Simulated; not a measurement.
# Slab bands of 2 layers of Bi on Au(111), part 2 of 3

Wanted: the bands of 2 layers of Bi on Au(111), and its levels against the vacuum.

Plane-wave DFT, PBE, built-in PAW (the session's first sound run).

So far, work function, upper face (eV): step 2 (relaxation) 3.85.

### Step 3. Bands and layer weights

Projections on the atoms tell how each level spreads over the atomic layers. In a slab this thin or layered, weight on the outer layers doesn't make a level a surface state.

The input, input.yaml:

```yaml
crystal:
  lattice:
    - [2.8849956672, 0.0, 0.0]
    - [1.4424978336, 2.4984795376, 0.0]
    - [0.0, 0.0, 39.2003018846]
  atoms:
    - { symbol: Au, position: [0.0, 0.0, 0.2231337935] }
    - { symbol: Au, position: [0.3333333333, 0.3333333333, 0.2871219921] }
    - { symbol: Au, position: [0.6666666667, 0.6666666667, 0.3497722603] }
    - { symbol: Au, position: [0.0, 0.0, 0.4098633562] }
    - { symbol: Au, position: [0.3333333333, 0.3333333333, 0.4699544521] }
    - { symbol: Au, position: [0.6666666667, 0.6666666667, 0.5300455479] }
    - { symbol: Au, position: [0.0, 0.0, 0.5928126568] }
    - { symbol: Au, position: [0.3333333333, 0.3333333333, 0.6566936822] }
    - { symbol: Bi, position: [0.6666666667, 0.6666666667, 0.7300307174] }
    - { symbol: Bi, position: [0.0, 0.0, 0.8230865594] }
kpoints:
  mp_grid: { grid: [18, 18, 1] }
  band_path:
    path: [[0, 0, 0], [0.5, 0, 0], [0.66666667, 0.33333333, 0], [0, 0, 0]]
    npoints: 24
hamiltonian:
  xc: pbe
scf:
  occupations: { method: fermi_dirac, width: 0.05 }
  convergence: { dr2_threshold: 1.0e-09 }
efield:
  axis: 3
  dipole_correction: true
  ramp_position: 0.97
  ramp_width: 0.06
output:
  fatbands: true
  dos: { projected: true, e_range: [-8, 5] }
  write_potential: true
  write_density: true
  volumetric_format: npy
  elf: true
```

Launch:

```bash
$ dft run input.yaml --threads 4 --pin off --max-ram 12288MiB --backend cpu --events-out ev --progress --plain --runs-dir out
```

Numbers of over 12 decimals in the logs are rounded to 6 here.

Output:

```text
[...]
Crystal: 10 atoms, lattice volume = 282.560 Å³
Basis set: ecut = 420 eV, 5519 PW (Γ)
Bands: 110, of which v1, the nominal top of the filled ones, is band 91 counted from 1 (90 counted from 0)
Symmetry: 6 space group operations
[...]
k-points: 37 of 324 (time reversal used)
[...]
SCF iter   1: F=—  HF=-129984.296966 eV  |F-HF|=—  |Δ(HF+E_count)|=         —  Δρ=4.25e-3  dr2=4.06e0  ethr=1.77e-3  p=0.012 e·Å  D=7.64e-3 V/Å  ΔV_dip=-0.30 eV  dr2_dipole=7.10e0  V_vac-E_F(+/−)=4.19/4.50 eV  ⟨swp⟩=6.9  Hψ=16438  notcnv=0  defer=189
[...]
SCF iter  11: F=-129984.233128 eV  HF=-129984.233128 eV  |F-HF|=4.80e-10  |Δ(HF+E_count)|=  4.37e-11  Δρ=1.86e-7  dr2=2.81e-10  ethr=1.00e-12  p=0.057 e·Å  D=3.64e-2 V/Å  ΔV_dip=-1.43 eV  dr2_dipole=8.76e-12  V_vac-E_F(+/−)=3.83/5.26 eV  ⟨swp⟩=14.9  Hψ=17985  notcnv=0
[...]
SCF 1 converged in 11 iterations: F = -129984.233128 eV  dr2 = 2.81e-10
[...]
NSCF: frozen V_eff on 73 k-points
efield: sawtooth ramp at fractional position 0.9700 (kept from the solve that this one continues, or follows in the run), width 0.0600; the density the first Hamiltonian is built on has a dipole p = 0.057 e·Å; the dipole correction subtracts the counter field D = 3.64e-2 V/Å, which shifts the + side's vacuum level by -1.43 eV against the − side's; the planar-averaged density in the ramp window peaks in size at 2.2e-5 e/Å³
WARN: The output density's exchange-correlation potential varies sharply where the density is thin. Do not read a vacuum level from v_tot or v_xc, or from such a field of the output density. On a cell that repeats whose density bears no net charge and no dipole along the vacuum's axis use v_es (v_loc + v_h of the components); under efield.dipole_correction with no amplitude use v_es + v_field, which holds any externa [...]
SCF converged after 11 iterations
Free energy (F): -129984.233128 eV
[...]
Internal energy: -129984.191845 eV  (E = F + TS)
E sigma→0 (E₀):  -129984.212487 eV
Entropy (-TS):   -0.041283 eV (-4.128 meV/atom)
Fermi energy:    11.143269 eV
Dipole field:    D = 0.036431 V/Å  (p = 0.056888 e·Å, saw-weighted, corrected)
Work function:   Φ+ = 3.8309 eV   Φ− = 5.2591 eV
[...]
--- Band table (eV; the first three rows and the last of 37) ---
  k-point 0: bands = [... 87 lower, 8.7546, 9.0008, 9.0008, 9.0642, 9.1413, 9.1413, 10.7061, 11.7648, ... 15 higher]
  k-point 1: bands = [... 87 lower, 8.7565, 8.8808, 9.0026, 9.0733, 9.1446, 9.7168, 10.9852, 11.9034, ... 15 higher]
  k-point 2: bands = [... 87 lower, 8.7598, 8.9396, 9.0063, 9.1543, 9.5063, 10.3238, 11.5534, 12.3342, ... 15 higher]
  k-point 36: bands = [... 87 lower, 9.0368, 12.5631, 12.6763, 13.7048, 13.7860, 13.8063, 13.9193, 14.1350, ... 15 higher]
```

Wall time 2.7 min (4 threads of Arm Neoverse V1, shared host); peak memory 2 GiB; 11 min of CPU time.

Numbers from this step:

```yaml
energy_at_zero_smearing: -129984.2125 eV
work_function_upper_face: 3.831 eV
work_function_lower_face: 5.259 eV
dipole_along_the_normal: 0.05689 e·Å
step_between_the_vacuum_levels: -1.428 eV
```

The density of states has structure finer than the step of the table below, so its rows give means over 0.25 eV, whole bins alone (the curve runs from -8 to 2 eV). Peaks (eV: height): -4.640: 22.1, -4.510: 30.1, -4.380: 24.9, -3.960: 21.9, -3.050: 28.6, -2.400: 21.6, -2.140: 26.4.

The density of states by energy, zero at the Fermi level; means over each step:

```
energy (eV)  density of states (states/eV a cell)
      -7.75                                  1.27
      -7.50                                  1.70
      -7.25                                  2.96
      -7.00                                  4.74
      -6.75                                  7.36
      -6.50                                  11.8
      -6.25                                  13.1
      -6.00                                  13.5
      -5.75                                  13.4
      -5.50                                  13.1
      -5.25                                  14.9
      -5.00                                  17.1
      -4.75                                  17.8
      -4.50                                  21.2
      -4.25                                  21.4
      -4.00                                  18.0
      -3.75                                  16.3
      -3.50                                  17.8
      -3.25                                  17.8
      -3.00                                  18.1
      -2.75                                  16.4
      -2.50                                  17.4
      -2.25                                  18.3
      -2.00                                  20.6
      -1.75                                  10.1
      -1.50                                  4.21
      -1.25                                  3.55
      -1.00                                  3.76
      -0.75                                  3.68
      -0.50                                  3.51
      -0.25                                  3.40
       0.00                                  3.43
       0.25                                  3.89
       0.50                                  3.58
       0.75                                  3.72
       1.00                                  3.70
       1.25                                  3.60
       1.50                                  3.57
       1.75                                  3.06
```

Projected DOS per atom over height of the atomic layer and energy from the Fermi level. Layers: Au Au Au Au Au Au Au Au Bi Bi from below.

Ten even steps from '0' (0.00 states/eV) to '9' (3.11 states/eV), each cell a mean:
```
0000000011
0000000011
0000000011
0000000012
0000000011
0000000011
1000000112
2110000111
6666654211
9755677511
9655456611
8666667811
8655556811
8777677711
5778887811
4566666710
4644445611
3554455510
1456654300
0123321100
0011110000
0000000000
```
Columns: height of the atomic layer (Å) from 8.75 to 32.3 (not evenly spaced); rows upwards: energy from the Fermi level (eV) from -7.96 to 1.95.

Shares of the projected weight; 10 atomic layers. Electronic bands along the path, in eV, zero at the Fermi level:

```
  point  band 89  band 90  band 91  band 92  band 93  band 94  band 95  band 96
      Γ    -2.14    -2.14    -2.08    -2.00    -2.00    -0.44     0.62     2.88
halfway    -1.98    -1.95    -1.25    -0.44     0.44     0.84     1.30     1.76
      M     0.23     0.41     0.78     1.06     1.12     1.17     1.48     1.54
halfway     0.55     0.99     1.31     1.45     1.62     1.84     2.08     2.20
      K     1.42     1.53     2.56     2.64     2.66     2.78     2.99     3.11
halfway    -2.01    -1.48    -0.77     0.03     0.46     0.69     0.96     2.13
      Γ    -2.14    -2.14    -2.08    -2.00    -2.00    -0.44     0.62     2.88
```

Of the projections kept (top two layers, bottom two layers, interior), the largest for each band there; the rest of the weight can lie on other orbitals:

```
point              band 89              band 90        band 91                 band 92                 band 93                 band 94                 band 95        band 96
    Γ        interior 0.59        interior 0.59  interior 0.50  bottom two layers 0.50  bottom two layers 0.50  bottom two layers 0.54           interior 0.77  interior 0.86
    M  top two layers 0.63  top two layers 0.78  interior 0.85           interior 0.83           interior 0.93           interior 0.72  bottom two layers 0.73  interior 0.81
    K  top two layers 0.93  top two layers 1.00  interior 0.94           interior 0.97           interior 0.98           interior 0.69           interior 0.88  interior 0.97
    Γ        interior 0.59        interior 0.59  interior 0.50  bottom two layers 0.50  bottom two layers 0.50  bottom two layers 0.54           interior 0.77  interior 0.86
```

Surface states, by row:

```
point  level (eV from the Fermi level)  share on the top two layers  share on the bottom two layers
    K                             1.42                       0.9329                               0
    K                            1.533                       0.9959                               0
    M                           -1.353                            0                          0.9988
    M                          -0.7859                       0.7756                         0.02218
    M                          -0.3793                       0.6126                         0.08893
    M                           0.4098                       0.7793                         0.01554
    M                            1.476                      5.27e-6                          0.7311
```

Electrostatic potential energy in the ca plane at fractional y = 0.000, with atoms of Au and Bi within 0.2 Å of it. With pseudopotentials it is smooth inside the atoms' cores, unlike the true potential.

Ten even steps from '0' (-50 eV) to '9' (15 eV), each cell a mean:
```
99999999852113799999999998889999983000279999
99998899974236899989999988788999986312589999
99987789998778999777899987668999998767899999
89875579999999998656899976457899999888999999
89976689999889998766899986567999998878899999
99988899986457999888999987778999997534789999
99999999962124899999999998889999985000379999
99999999841213799999999999899999983000179999
```
Columns run along c (16.0 Å, from fractional 0.49 to 0.90 of the cell; values clipped at the 3rd and 97th percentile), rows up along a (2.9 Å). Atoms in or near the plane, at fractional coordinates: Au at (0.59, 0.00), Bi at (0.82, 0.00).

ELF in the ca plane at fractional y = 0.000, with atoms of Au and Bi within 0.2 Å of it. It is the smooth field of the valence electrons, not physical close to the nuclei.

Ten even steps from '0' (0.04) to '9' (0.74), each cell a mean:
```
11112222357986322222211123333212565211467741
21223322246765322233211234444311455534566531
22234432223443222444322345555421244555554210
32245542122222123455322345555531123444432100
32245532122332123454322345555421134444443200
22233322235554212333221344554421355555555420
11122222257876322222211233443212465312567641
11112222358986422222110123332212565121467752
```
Columns run along c (16.0 Å, from fractional 0.49 to 0.90 of the cell), rows up along a (2.9 Å). Atoms in or near the plane, at fractional coordinates: Au at (0.59, 0.00), Bi at (0.82, 0.00).

Valence density in the ca plane at fractional y = 0.000, with atoms of Au and Bi within 0.2 Å of it. It is the smooth field of the valence electrons, not physical close to the nuclei.

Ten steps, logarithmic in the rise over the least value, from '0' (0 e/Å³) to '9' (14 e/Å³), each cell a mean:
```
11112211358997421122110112221100125788631000
21123322246775312232211122332100124666421000
22234432123443212344311123432110012343211000
32245532112221113455321234543210011222210000
32245532122332112454321134443110012233210000
21233322235654212333211123332110113455321000
11122221257886321222111112221100124777531000
11111111368997421111110112221100135888631000
```
Columns run along c (16.0 Å, from fractional 0.49 to 0.90 of the cell), rows up along a (2.9 Å). Atoms in or near the plane, at fractional coordinates: Au at (0.59, 0.00), Bi at (0.82, 0.00).

The work function of the upper face is 3.83 eV.

### Step 4. With spin-orbit coupling

This step: plane-wave DFT, PBE, fully relativistic PAW with spin-orbit coupling.

Heavy atoms split their bands by spin-orbit coupling, so the bands are run again with fully relativistic files.

input.yaml, the sections that differ from step 3:

```yaml
hamiltonian:
  xc: pbe
  pseudopotentials: { kind: paw_fr }
magnetization:
  noncollinear: true
  spin_orbit: true
scf:
  occupations: { method: fermi_dirac, width: 0.05 }
  convergence: { dr2_threshold: 1.0e-08 }
output:
  fatbands: true
  write_potential: true
  write_density: true
  volumetric_format: npy
kpoints:
  mp_grid: { grid: [18, 18, 1] }
  band_path:
    path: [[0, 0, 0], [0.5, 0, 0], [0.66666667, 0.33333333, 0], [0, 0, 0]]
    npoints: 14
# crystal, efield: as in step 3
```

Output:

```text
[...]
non-collinear run that drives no moment, with spin-orbit: no starting moment large enough to seed its density (crystal.atoms[].spin), no starting occupations that ask for one, no magnetisation constraint and no magnetic field, so the semilocal B_xc is pinned to zero
Crystal: 10 atoms, lattice volume = 282.560 Å³
Basis set: ecut = 420 eV, 5519 PW (Γ)
Bands: 220, of which v1, the nominal top of the filled ones, is band 182 counted from 1 (181 counted from 0)
Symmetry: 6 space group operations + 6 with time reversal
[...]
k-points: 37 of 324 (time reversal used)
Projection manifold: j_resolved (fully-relativistic pseudo-atomic orbitals)
[...]
SCF iter   1: F=—  HF=-130370.339174 eV  |F-HF|=—  |Δ(HF+E_count)|=         —  Δρ=5.23e-2  dr2=3.60e1  dr2_m=0.00e0 (ungated)  ethr=3.10e-3  |M|=0.00e0 ∫|m|=0.00e0 μB  |m|>n=0.0e0 m-floor=0.0e0 τ_xc=0.0e0  β_m=1.00  p=-0.000 e·Å  D=-3.01e-6 V/Å  ΔV_dip=0.00 eV  dr2_dipole=1.63e1  V_vac-E_F(+/−)=4.25/4.25 eV  ⟨swp⟩=8.4  Hψ=40207  notcnv=0  defer=689
[...]
spin=Noncollinear: LDOS preconditioning applied to the charge; magnetization (m_x, m_y, m_z) channels mix plain (no charge-response kernel on spin).
SCF iter   2: F=—  HF=-130370.156126 eV  |F-HF|=—  |Δ(HF+E_count)|=   1.83e-1  Δρ=5.11e-2  dr2=7.38e0  dr2_m=0.00e0 (ungated)  ethr=3.10e-3  |M|=0.00e0 ∫|m|=0.00e0 μB  |m|>n=0.0e0 m-floor=0.0e0 τ_xc=0.0e0  β_m=0.67  p=0.064 e·Å  D=4.07e-2 V/Å  ΔV_dip=-1.60 eV  dr2_dipole=1.07e-1  V_vac-E_F(+/−)=3.84/5.44 eV  ⟨swp⟩=2.8  Hψ=18253  notcnv=0  defer=982
[...]
SCF iter  12: F=-130367.864514 eV  HF=-130367.864514 eV  |F-HF|=5.24e-10  |Δ(HF+E_count)|=  3.93e-10  Δρ=3.79e-7  dr2=7.60e-10  dr2_m=0.00e0 (ungated)  ethr=5.49e-12  |M|=0.00e0 ∫|m|=0.00e0 μB  |m|>n=0.0e0 m-floor=0.0e0 τ_xc=0.0e0  p=0.062 e·Å  D=3.99e-2 V/Å  ΔV_dip=-1.56 eV  dr2_dipole=2.83e-12  V_vac-E_F(+/−)=3.71/5.28 eV  ⟨swp⟩=14.5  Hψ=33404  notcnv=0
[...]
SCF 1 converged in 12 iterations: F = -130367.864514 eV  dr2 = 7.60e-10
[...]
SCF converged after 12 iterations
Magnetization: |M| = 0.0000 μB,  M = (+0.0000, +0.0000, +0.0000) μB
Absolute magnetization: 0.0000 μB (∫|m|)
  site 0: m = (+0.0000, +0.0000, +0.0000) μB, |m| = 0.0000 μB  (R = 1.19 Å)
  site 1: m = (+0.0000, +0.0000, +0.0000) μB, |m| = 0.0000 μB  (R = 1.19 Å)
  site 2: m = (+0.0000, +0.0000, +0.0000) μB, |m| = 0.0000 μB  (R = 1.19 Å)
  site 3: m = (+0.0000, +0.0000, +0.0000) μB, |m| = 0.0000 μB  (R = 1.19 Å)
  site 4: m = (+0.0000, +0.0000, +0.0000) μB, |m| = 0.0000 μB  (R = 1.19 Å)
  site 5: m = (+0.0000, +0.0000, +0.0000) μB, |m| = 0.0000 μB  (R = 1.19 Å)
  site 6: m = (+0.0000, +0.0000, +0.0000) μB, |m| = 0.0000 μB  (R = 1.19 Å)
  site 7: m = (+0.0000, +0.0000, +0.0000) μB, |m| = 0.0000 μB  (R = 1.19 Å)
  site 8: m = (+0.0000, +0.0000, +0.0000) μB, |m| = 0.0000 μB  (R = 1.19 Å)
  site 9: m = (+0.0000, +0.0000, +0.0000) μB, |m| = 0.0000 μB  (R = 1.19 Å)
Free energy (F): -130367.864514 eV
[...]
Internal energy: -130367.826329 eV  (E = F + TS)
E sigma→0 (E₀):  -130367.845421 eV
Entropy (-TS):   -0.038185 eV (-3.819 meV/atom)
Fermi energy:    11.164958 eV
Dipole field:    D = 0.039871 V/Å  (p = 0.062260 e·Å, saw-weighted, corrected)
Work function:   Φ+ = 3.7136 eV   Φ− = 5.2767 eV
[...]
--- Band table (eV; the first three rows and the last of 37) ---
  k-point 0: bands = [... 178 lower, 9.1749, 9.1749, 9.2215, 9.2215, 9.4021, 9.4021, 9.5367, 9.5367, ... 34 higher]
  k-point 1: bands = [... 178 lower, 9.0996, 9.1148, 9.3016, 9.3109, 9.3947, 9.4484, 9.8183, 9.8528, ... 34 higher]
  k-point 2: bands = [... 178 lower, 9.1786, 9.1974, 9.2220, 9.3446, 9.6518, 9.6909, 10.3547, 10.4180, ... 34 higher]
  k-point 36: bands = [... 178 lower, 12.8518, 12.8786, 13.7059, 13.7149, 13.7550, 13.7556, 13.7708, 13.7715, ... 34 higher]
```

Run time: 18 min. Hardware: 4 threads; peak memory 6.8 GiB.

This step gave:

| Property | Result |
| --- | --- |
| energy at zero smearing | -130367.8454 eV |
| work function, upper face | 3.714 eV |
| work function, lower face | 5.277 eV |
| dipole along the normal | 0.06226 e·Å |
| step between the vacuum levels | -1.563 eV |

Shares of the projected weight; 10 atomic layers. The electronic bands at the labelled points (eV, zero at the Fermi level):

```
  point  band 181  band 182  band 183  band 184  band 185  band 186  band 187  band 188
      Γ     -1.94     -1.94     -1.76     -1.76     -1.63     -1.63     -0.50     -0.50
halfway     -1.20     -1.20     -0.51     -0.46      0.28      0.40      0.87      0.87
      M      0.70      0.70      0.90      0.90      1.00      1.00      1.08      1.08
halfway      1.37      1.38      1.43      1.53      1.58      1.62      1.78      1.80
      K      2.54      2.55      2.59      2.59      2.61      2.61      2.76      2.77
halfway     -0.83     -0.80     -0.24     -0.13      0.35      0.42      0.62      0.69
      Γ     -1.94     -1.94     -1.76     -1.76     -1.63     -1.63     -0.50     -0.50
```

Of the projections kept (top two layers, bottom two layers, interior), the largest for each band there; the rest of the weight can lie on other orbitals:

```
point                band 181                band 182       band 183       band 184                band 185                band 186                band 187                band 188
    Γ  bottom two layers 0.54  bottom two layers 0.54  interior 0.72  interior 0.72  bottom two layers 0.66  bottom two layers 0.66  bottom two layers 0.61  bottom two layers 0.61
    M           interior 0.86           interior 0.86  interior 0.60  interior 0.60           interior 0.94           interior 0.94           interior 0.78           interior 0.78
    K           interior 0.90           interior 0.88  interior 0.96  interior 0.97           interior 0.97           interior 0.98           interior 0.71           interior 0.70
    Γ  bottom two layers 0.54  bottom two layers 0.54  interior 0.72  interior 0.72  bottom two layers 0.66  bottom two layers 0.66  bottom two layers 0.61  bottom two layers 0.61
```

Surface states, by row:

```
point  level (eV from the Fermi level)  share on the top two layers  share on the bottom two layers
    K                           -2.868                            0                          0.9945
    K                            1.517                        0.894                               0
    K                            1.526                       0.9357                               0
    K                            1.687                       0.9949                               0
    K                            1.714                       0.9913                               0
    M                           0.3152                       0.8176                         0.01415
    M                           0.3152                       0.8176                         0.01415
```

The work function of the upper face is 3.71 eV.

[end of part 2 of 3]

[Logs are printed without paths, hosts, clocks, repeated set-up lines and the standing remarks that a program may print on its own settings, such as how far it seeks lower states.]

[Hosts, paths, dates, database ids (printed as entryN), source tags and the programs' standing remarks are cut or masked in the printed files.]

[Maps of the electrostatic potential energy from the program leave out the sawtooth potential of an applied field or a dipole correction, so their vacuum need not be flat; planar profiles and work functions include it.]

[The density of states shown here was stored with 400 of the rows of the run's finer table, so its peaks can read low, often by over a quarter, or be missed, and its means over a window can be off by a tenth or more.]
